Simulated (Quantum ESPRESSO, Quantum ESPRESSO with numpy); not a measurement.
```xyz
2
Lattice="0.000 3.047 3.047 3.047 0.000 3.047 3.047 3.047 0.000" Properties=species:S:1:pos:R:3 pbc="T T T" subject="GaSb: band edges, effective masses and transport" method="DFT PBEsol, scalar-relativistic, plane waves, GBRV ultrasoft pseudopotentials" program="Quantum ESPRESSO 7.5 and Quantum ESPRESSO with numpy post-processing" settings_of_one_run="cutoff 45 Ry, 10×10×10 k-mesh, Marzari-Vanderbilt occupations, smearing width 0.02 Ry, SCF threshold 1.00e-11 Ry" cost="8 runs, 81 s in all on 8 MPI ranks of Arm Neoverse V1, shared host (the runs of this entry)" notes="Semilocal functionals usually give gaps that are too small, and light masses that are too light along with them. Spin–orbit coupling is left out, which can shift and split bands of the heavier elements." gap="0.063 eV, direct" valence_band_maximum="Γ" conduction_band_minimum="Γ" hole_masses_along_100_from_the_top_branch_down_m="0.262, 0.262" hole_masses_along_111_from_the_top_branch_down_m="0.617, 0.617" seebeck_coefficient_at_300_k_p_type_1e19_cm_minus3_x_y_z="299, 299, 299 µV/K"
Ga    0.000    0.000    0.000
Sb    1.524    1.524    1.524
```

[Launcher and loader lines and one remark on files are left out of these logs.]

[Logs are printed without paths, hosts, clocks, repeated set-up lines and the standing remarks that a program may print on its own settings, such as how far it seeks lower states.]

[Hosts, paths, dates, database ids (printed as entryN), source tags and the programs' standing remarks are cut or masked in the printed files.]
